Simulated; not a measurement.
# 1T-CdF2 monolayer in a perpendicular field, part 3 of 4

Aim: how the 1T-CdF2 monolayer screens a field along its normal, and what the field does to its bands. A positive field points along +c.

Plane-wave DFT, PBE-D4, built-in PAW (the session's first sound run).

So far, gap on the k-mesh (eV): step 2 (relaxation) 3.88; step 5 (single point, field -0.1 V/Å) 3.88; step 6 (atoms held, field 0.2 V/Å) 3.88; step 7 (single point, field -0.2 V/Å) 3.88; step 8 (atoms held, field 0.35 V/Å) 3.87.

### 10. Same geometry, cutoff 420 eV, functional LDA

This step: plane-wave DFT, LDA, built-in PAW.

The geometry is kept and the functional is LDA; other changes against the main runs: SCF threshold 1.0e-10 → 1.0e-09 eV, k-mesh 18×18×1 → 12×12×1 and no dispersion term, which doesn't act on the electrons.

The input, input.yaml:

```yaml
crystal:
  lattice:
    - [3.5312918071, 0.0, 0.0]
    - [-1.7656459035, 3.0581884131, 0.0]
    - [0.0, 0.0, 20.0104672843]
  atoms:
    - { symbol: F, position: [0.6666666667, 0.3333333333, 0.4497646093] }
    - { symbol: Cd, position: [0.0, 0.0, 0.5] }
    - { symbol: F, position: [0.3333333333, 0.6666666667, 0.5502353907] }
kpoints:
  mp_grid: { grid: [12, 12, 1] }
hamiltonian:
  xc: lda
scf:
  occupations: { method: fermi_dirac, width: 0.02585 }
  convergence: { dr2_threshold: 1.0e-09 }
efield:
  axis: 3
  dipole_correction: true
  ramp_position: 0.97
  ramp_width: 0.06
  amplitude: 0.1
output:
  write_potential: true
  write_density: true
  volumetric_format: npy
```

Started as:

```
> dft run input.yaml --threads 2 --pin off --max-ram 3072MiB --backend cpu --events-out ev --progress --plain --runs-dir out
```

Numbers of over 12 decimals in the logs are rounded to 6 here.

The program printed:

```text
[...]
Crystal: 3 atoms, lattice volume = 216.100 Å³
Basis set: ecut = 420 eV, 4165 PW (Γ)
Bands: 21, of which v1, the nominal top of the filled ones, is band 17 counted from 1 (16 counted from 0)
Symmetry: 6 space group operations
k-points: 19 of 144 (time reversal used)
[...]
SCF iter   1: F=—  HF=-9707.344044 eV  |F-HF|=—  |Δ(HF+E_count)|=         —  Δρ=4.58e-2  dr2=4.90e0  ethr=3.10e-3  p=0.019 e·Å  D=1.60e-2 V/Å  ΔV_dip=-0.32 eV  dr2_dipole=7.33e-5  V_vac-E_F(+/−)=8.39/6.99 eV  ⟨swp⟩=7.1  Hψ=2049  notcnv=0
[...]
SCF iter  10: F=-9705.769384 eV  HF=-9705.769384 eV  |F-HF|=2.35e-10  |Δ(HF+E_count)|=   1.83e-9  Δρ=4.49e-7  dr2=3.39e-10  ethr=2.94e-12  p=0.014 e·Å  D=1.18e-2 V/Å  ΔV_dip=-0.24 eV  dr2_dipole=2.73e-11  V_vac-E_F(+/−)=8.04/6.56 eV  ⟨swp⟩=3.2  Hψ=1544  notcnv=0
SCF 1 converged in 10 iterations: F = -9705.769384 eV  dr2 = 3.39e-10
[...]
SCF converged after 10 iterations
Free energy (F): -9705.769384 eV
[...]
Internal energy: -9705.769384 eV  (E = F + TS)
E sigma→0 (E₀):  -9705.769384 eV
Fermi energy:    -4.555502 eV
Dipole field:    D = 0.011838 V/Å  (p = 0.014138 e·Å, saw-weighted, corrected)
Work function:   not extracted (applied field tilts the vacuum); planar V_es + V_field profile in the machine report
[...]
--- Band table (eV; the first three rows and the last of 19) ---
  k-point 0: bands = [... 13 lower, -7.6664, -7.2983, -6.4283, -6.4283, -2.7442, 0.7932, 2.3215, 3.0962]
  k-point 1: bands = [... 13 lower, -7.6261, -7.2672, -6.5285, -6.4467, -2.5476, 0.9385, 2.4322, 3.1960]
  k-point 2: bands = [... 13 lower, -7.6595, -7.1936, -6.7716, -6.4821, -2.0126, 1.3412, 2.7622, 3.4906]
  k-point 18: bands = [... 13 lower, -8.2334, -8.0051, -6.7224, -6.7060, 1.1834, 4.3898, 4.3982, 4.4299]
```

The job ended after 5.7 s (2 threads of Arm Neoverse V2, shared host; peak memory 0.38 GiB; 11 s of CPU time).

Numbers from this step:

```yaml
dipole_along_the_normal: 0.01414 e·Å
```

The dipole is 0.0141 e·Å.

### 11. Same geometry, cutoff 420 eV, functional LDA (run 2)

The same run in the opposite field.

Edit input.yaml of step 10 so:

```diff
@@ -21,3 +21,3 @@
   ramp_width: 0.06
-  amplitude: 0.1
+  amplitude: -0.1
 output:
```

The program printed:

```text
[...]
Crystal: 3 atoms, lattice volume = 216.100 Å³
Basis set: ecut = 420 eV, 4165 PW (Γ)
Bands: 21, of which v1, the nominal top of the filled ones, is band 17 counted from 1 (16 counted from 0)
Symmetry: 6 space group operations
k-points: 19 of 144 (time reversal used)
[...]
--- Band table (eV; the first three rows and the last of 19) ---
  k-point 0: bands = [... 13 lower, -7.6664, -7.2983, -6.4283, -6.4283, -2.7442, 0.7932, 2.3215, 3.0962]
  k-point 1: bands = [... 13 lower, -7.6261, -7.2672, -6.5285, -6.4467, -2.5476, 0.9385, 2.4322, 3.1960]
  k-point 2: bands = [... 13 lower, -7.6595, -7.1936, -6.7716, -6.4821, -2.0126, 1.3412, 2.7622, 3.4906]
  k-point 18: bands = [... 13 lower, -8.2334, -8.0051, -6.7224, -6.7060, 1.1834, 4.3898, 4.3982, 4.4299]
[key lines of the parts left out:]
SCF converged after 10 iterations
Free energy (F): -9705.769384 eV
Fermi energy:    -4.555502 eV
Dipole field:    D = -0.011838 V/Å  (p = -0.014138 e·Å, saw-weighted, corrected)
```

Elapsed: 5.7 s, on 2 threads; peak memory 0.38 GiB.

The dipole is -0.0141 e·Å.

### 12. Response at this level

This step: plane-wave DFT, LDA, built-in PAW; response to a field along the normal, atoms held.

The two signs of the field give the slope at this level.

This step gave:

| Quantity | Value |
| --- | --- |
| equivalent conductor thickness p/(ε₀AE) | 2.369 Å |

The induced dipole is that of a conductor 2.37 Å thick.

### 13. Same geometry, cutoff 420 eV, functional PBE

This step: plane-wave DFT, PBE, built-in PAW.

The geometry is kept and the functional is PBE; other changes against the main runs: SCF threshold 1.0e-10 → 1.0e-09 eV, k-mesh 18×18×1 → 12×12×1 and no dispersion term, which doesn't act on the electrons.

Edit input.yaml of step 11 so:

```diff
@@ -12,3 +12,3 @@
 hamiltonian:
-  xc: lda
+  xc: pbe
 scf:
@@ -21,3 +21,3 @@
   ramp_width: 0.06
-  amplitude: -0.1
+  amplitude: 0.1
 output:
```

The program printed:

```text
[...]
Crystal: 3 atoms, lattice volume = 216.100 Å³
Basis set: ecut = 420 eV, 4165 PW (Γ)
Bands: 21, of which v1, the nominal top of the filled ones, is band 17 counted from 1 (16 counted from 0)
Symmetry: 6 space group operations
k-points: 19 of 144 (time reversal used)
[...]
--- Band table (eV; the first three rows and the last of 19) ---
  k-point 0: bands = [... 13 lower, -7.2485, -6.9055, -6.0641, -6.0641, -2.1807, 1.2089, 2.3239, 3.0852]
  k-point 1: bands = [... 13 lower, -7.2204, -6.8756, -6.1605, -6.0812, -1.9845, 1.3464, 2.4356, 3.1864]
  k-point 2: bands = [... 13 lower, -7.2619, -6.8043, -6.3957, -6.1139, -1.4486, 1.7312, 2.7681, 3.4874]
  k-point 18: bands = [... 13 lower, -7.8225, -7.5739, -6.3476, -6.3308, 1.8105, 4.9158, 5.0259, 5.0603]
[key lines of the parts left out:]
SCF converged after 11 iterations
Free energy (F): -9871.955842 eV
Fermi energy:    -4.089737 eV
Dipole field:    D = 0.011781 V/Å  (p = 0.014069 e·Å, saw-weighted, corrected)
```

The job ended after 5.9 s (2 threads; peak memory 0.39 GiB; 11 s of CPU time).

The dipole is 0.0141 e·Å.

### 14. Same geometry, cutoff 420 eV, functional PBE (run 2)

The same run in the opposite field.

Edit input.yaml of step 13 so:

```diff
@@ -21,3 +21,3 @@
   ramp_width: 0.06
-  amplitude: 0.1
+  amplitude: -0.1
 output:
```

The program printed:

```text
[...]
Crystal: 3 atoms, lattice volume = 216.100 Å³
Basis set: ecut = 420 eV, 4165 PW (Γ)
Bands: 21, of which v1, the nominal top of the filled ones, is band 17 counted from 1 (16 counted from 0)
Symmetry: 6 space group operations
k-points: 19 of 144 (time reversal used)
[...]
--- Band table (eV; the first three rows and the last of 19) ---
  k-point 0: bands = [... 13 lower, -7.2485, -6.9055, -6.0641, -6.0641, -2.1807, 1.2089, 2.3239, 3.0852]
  k-point 1: bands = [... 13 lower, -7.2204, -6.8756, -6.1605, -6.0812, -1.9845, 1.3464, 2.4356, 3.1864]
  k-point 2: bands = [... 13 lower, -7.2619, -6.8043, -6.3957, -6.1139, -1.4486, 1.7312, 2.7681, 3.4874]
  k-point 18: bands = [... 13 lower, -7.8225, -7.5739, -6.3476, -6.3308, 1.8105, 4.9158, 5.0259, 5.0603]
[key lines of the parts left out:]
SCF converged after 11 iterations
Free energy (F): -9871.955842 eV
Fermi energy:    -4.089737 eV
Dipole field:    D = -0.011781 V/Å  (p = -0.014069 e·Å, saw-weighted, corrected)
```

Run time: 5.8 s. Hardware: 2 threads; peak memory 0.39 GiB.

The dipole is -0.0141 e·Å.

### 15. Response at this level

This step: plane-wave DFT, PBE, built-in PAW; response to a field along the normal, atoms held.

The induced dipole is that of a conductor 2.36 Å thick.

### 16. Same geometry, cutoff 500 eV, functional r2SCAN

This step: plane-wave DFT, r2SCAN, built-in PAW.

The geometry is kept and the functional is r2SCAN; other changes against the main runs: SCF threshold 1.0e-10 → 1.0e-09 eV, cutoff 420 → 500, k-mesh 18×18×1 → 12×12×1 and no dispersion term, which doesn't act on the electrons.

Edit input.yaml of step 14 so:

```diff
@@ -12,3 +12,3 @@
 hamiltonian:
-  xc: pbe
+  xc: r2scan
 scf:
@@ -21,3 +21,3 @@
   ramp_width: 0.06
-  amplitude: -0.1
+  amplitude: 0.1
 output:
```

The program printed:

```text
[...]
Crystal: 3 atoms, lattice volume = 216.100 Å³
Basis set: ecut = 500 eV, 5485 PW (Γ), exchange–correlation on 108×108×600 points (64 copies of the dense FFT grid, shifted against one another)
Bands: 21, of which v1, the nominal top of the filled ones, is band 17 counted from 1 (16 counted from 0)
Symmetry: 6 space group operations
k-points: 19 of 144 (time reversal used)
[...]
--- Band table (eV; the first three rows and the last of 19) ---
  k-point 0: bands = [... 13 lower, -7.7185, -7.3929, -6.5268, -6.5268, -1.9511, 1.5603, 2.5074, 3.4069]
  k-point 1: bands = [... 13 lower, -7.6947, -7.3638, -6.6211, -6.5436, -1.7539, 1.7011, 2.6204, 3.5124]
  k-point 2: bands = [... 13 lower, -7.7401, -7.2951, -6.8525, -6.5758, -1.2110, 2.0961, 2.9580, 3.8232]
  k-point 18: bands = [... 13 lower, -8.2986, -8.0304, -6.8214, -6.8047, 2.1880, 5.3459, 5.3641, 5.4097]
[key lines of the parts left out:]
SCF converged after 10 iterations
Free energy (F): -9888.919091 eV
Fermi energy:    -4.205743 eV
Dipole field:    D = 0.011331 V/Å  (p = 0.013532 e·Å, saw-weighted, corrected)
```

It took 16 s on 2 threads; peak memory 0.74 GiB.

The dipole is 0.0135 e·Å.

### 17. Same geometry, cutoff 500 eV, functional r2SCAN (run 2)

The same run in the opposite field.

Edit input.yaml of step 16 so:

```diff
@@ -21,3 +21,3 @@
   ramp_width: 0.06
-  amplitude: 0.1
+  amplitude: -0.1
 output:
```

The program printed:

```text
[...]
Crystal: 3 atoms, lattice volume = 216.100 Å³
Basis set: ecut = 500 eV, 5485 PW (Γ), exchange–correlation on 108×108×600 points (64 copies of the dense FFT grid, shifted against one another)
Bands: 21, of which v1, the nominal top of the filled ones, is band 17 counted from 1 (16 counted from 0)
Symmetry: 6 space group operations
k-points: 19 of 144 (time reversal used)
[...]
--- Band table (eV; the first three rows and the last of 19) ---
  k-point 0: bands = [... 13 lower, -7.7185, -7.3929, -6.5268, -6.5268, -1.9511, 1.5603, 2.5074, 3.4069]
  k-point 1: bands = [... 13 lower, -7.6947, -7.3638, -6.6211, -6.5436, -1.7539, 1.7011, 2.6204, 3.5123]
  k-point 2: bands = [... 13 lower, -7.7401, -7.2951, -6.8525, -6.5758, -1.2110, 2.0961, 2.9580, 3.8232]
  k-point 18: bands = [... 13 lower, -8.2986, -8.0304, -6.8214, -6.8047, 2.1880, 5.3459, 5.3641, 5.4097]
[key lines of the parts left out:]
SCF converged after 10 iterations
Free energy (F): -9888.919091 eV
Fermi energy:    -4.205743 eV
Dipole field:    D = -0.011331 V/Å  (p = -0.013532 e·Å, saw-weighted, corrected)
```

Elapsed: 15 s, on 2 threads; peak memory 0.75 GiB.

The dipole is -0.0135 e·Å.

### 18. Response at this level

This step: plane-wave DFT, r2SCAN, built-in PAW; response to a field along the normal, atoms held.

The induced dipole is that of a conductor 2.27 Å thick.

### 19. Same geometry, cutoff 420 eV, functional HSE06

This step: plane-wave DFT, HSE06, built-in PAW.

The geometry is kept and the functional is HSE06; other changes against the main runs: SCF threshold 1.0e-10 → 1.0e-09 eV, k-mesh 18×18×1 → 12×12×1 and no dispersion term, which doesn't act on the electrons.

Edit input.yaml of step 17 so:

```diff
@@ -12,3 +12,3 @@
 hamiltonian:
-  xc: r2scan
+  xc: hse06
 scf:
@@ -21,3 +21,3 @@
   ramp_width: 0.06
-  amplitude: -0.1
+  amplitude: 0.1
 output:
```

The program printed:

```text
[...]
Crystal: 3 atoms, lattice volume = 216.100 Å³
Basis set: ecut = 420 eV, 4165 PW (Γ)
Bands: 21, of which v1, the nominal top of the filled ones, is band 17 counted from 1 (16 counted from 0)
Symmetry: 6 space group operations
k-points: 19 of 144 (time reversal used)
[...]
k-point 0: bands = [... 13 lower, -8.7565, -8.4632, -7.5528, -7.5528, -1.6250, 1.5815]
  k-point 1: bands = [... 13 lower, -8.7574, -8.4346, -7.6490, -7.5687, -1.4240, 1.7169]
  k-point 2: bands = [... 13 lower, -8.8326, -8.3665, -7.8870, -7.5980, -0.8678, 2.0990]
  k-point 18: bands = [... 13 lower, -9.4261, -9.0925, -7.8681, -7.8525, 2.7013, 5.5224]
  guard bands above this table: 2 of the run's 21 bands. The solve was not asked for them (output.publish_guard_bands: true or output.eigenvalues: true publishes all)
[key lines of the parts left out:]
Free energy (F): -9875.316294 eV
Fermi energy:    -4.552544 eV
Dipole field:    D = 0.011009 V/Å  (p = 0.013147 e·Å, saw-weighted, corrected)
```

It took 3.3 min on 2 threads; peak memory 2.5 GiB.

The dipole is 0.0131 e·Å.

### 20. Same geometry, cutoff 420 eV, functional HSE06 (run 2)

The same run in the opposite field.

Edit input.yaml of step 19 so:

```diff
@@ -21,3 +21,3 @@
   ramp_width: 0.06
-  amplitude: 0.1
+  amplitude: -0.1
 output:
```

The program printed:

```text
[...]
Crystal: 3 atoms, lattice volume = 216.100 Å³
Basis set: ecut = 420 eV, 4165 PW (Γ)
Bands: 21, of which v1, the nominal top of the filled ones, is band 17 counted from 1 (16 counted from 0)
Symmetry: 6 space group operations
k-points: 19 of 144 (time reversal used)
[...]
--- Band table (eV; the first three rows and the last of 19) ---
  k-point 0: bands = [... 13 lower, -8.7565, -8.4632, -7.5528, -7.5528, -1.6250, 1.5815]
  k-point 1: bands = [... 13 lower, -8.7574, -8.4346, -7.6490, -7.5687, -1.4240, 1.7169]
  k-point 2: bands = [... 13 lower, -8.8326, -8.3665, -7.8870, -7.5980, -0.8678, 2.0990]
  k-point 18: bands = [... 13 lower, -9.4261, -9.0925, -7.8681, -7.8525, 2.7013, 5.5224]
[...]
[key lines of the parts left out:]
Free energy (F): -9875.316294 eV
Fermi energy:    -4.552544 eV
Dipole field:    D = -0.011009 V/Å  (p = -0.013147 e·Å, saw-weighted, corrected)
```

The job ended after 3.3 min (2 threads; peak memory 2.5 GiB; 6.5 min of CPU time).

The dipole is -0.0131 e·Å.

### 21. The series together

Times are for 2 threads of Arm Neoverse V2, shared host. The series side by side:

```tsv
no.	functional	field	dipole along the normal (e·Å)	time	memory (GiB)
1	lda	0.1 V/Å	0.01414	5.7 s	0.38
2	lda	-0.1 V/Å	-0.01414	5.7 s	0.38
3	pbe	0.1 V/Å	0.01407	5.9 s	0.39
4	pbe	-0.1 V/Å	-0.01407	5.8 s	0.39
5	r2scan	0.1 V/Å	0.01353	16 s	0.74
6	r2scan	-0.1 V/Å	-0.01353	15 s	0.75
7	hse06	0.1 V/Å	0.01315	3.3 min	2.5
8	hse06	-0.1 V/Å	-0.01315	3.3 min	2.5
```

### 22. Response at this level

This step: plane-wave DFT, HSE06, built-in PAW; response to a field along the normal, atoms held.

The induced dipole is that of a conductor 2.20 Å thick.

### 23. The same run with other settings

This step: plane-wave DFT, PBE-D4, built-in PAW.

An input spoilt on purpose, to show how the run answers: it repeats the earlier run at 0.1 V/Å with efield.axis from 3 to 0, and scf.max_iter set to 80.

input.yaml, the sections that differ from step 20:

```yaml
kpoints:
  mp_grid: { grid: [18, 18, 1] }
  band_path:
    path: [[0, 0, 0], [0.5, 0, 0], [0.33333333, 0.33333333, 0], [0, 0, 0]]
    npoints: 16
hamiltonian:
  xc: pbe
  dispersion: d4
scf:
  occupations: { method: fermi_dirac, width: 0.02585 }
  convergence: { dr2_threshold: 1.0e-10 }
  max_iter: 80
efield:
  axis: 0
  dipole_correction: true
  ramp_position: 0.97
  ramp_width: 0.06
  amplitude: 0.1
# crystal, output: as in step 20
```

The program printed:

```text
Error: invalid value for `efield.axis`: must be in [1, 3]; got 0
```

Run time: 0.01 s. Hardware: 2 threads; peak memory 0.06 GiB.

The input was rejected at the start.

The program's message: “Error: invalid value for `efield.axis`: must be in [1, 3]; got 0”

The fault put into the input: an axis of 0, outside the range 1 to 3.

(Part 3 of 4 ends here.)

[Logs are printed without paths, hosts, clocks, repeated set-up lines and the standing remarks that a program may print on its own settings, such as how far it seeks lower states.]

[Hosts, paths, dates, database ids (printed as entryN), source tags and the programs' standing remarks are cut or masked in the printed files.]

[Maps of the electrostatic potential energy from the program leave out the sawtooth potential of an applied field or a dipole correction, so their vacuum need not be flat; planar profiles and work functions include it.]
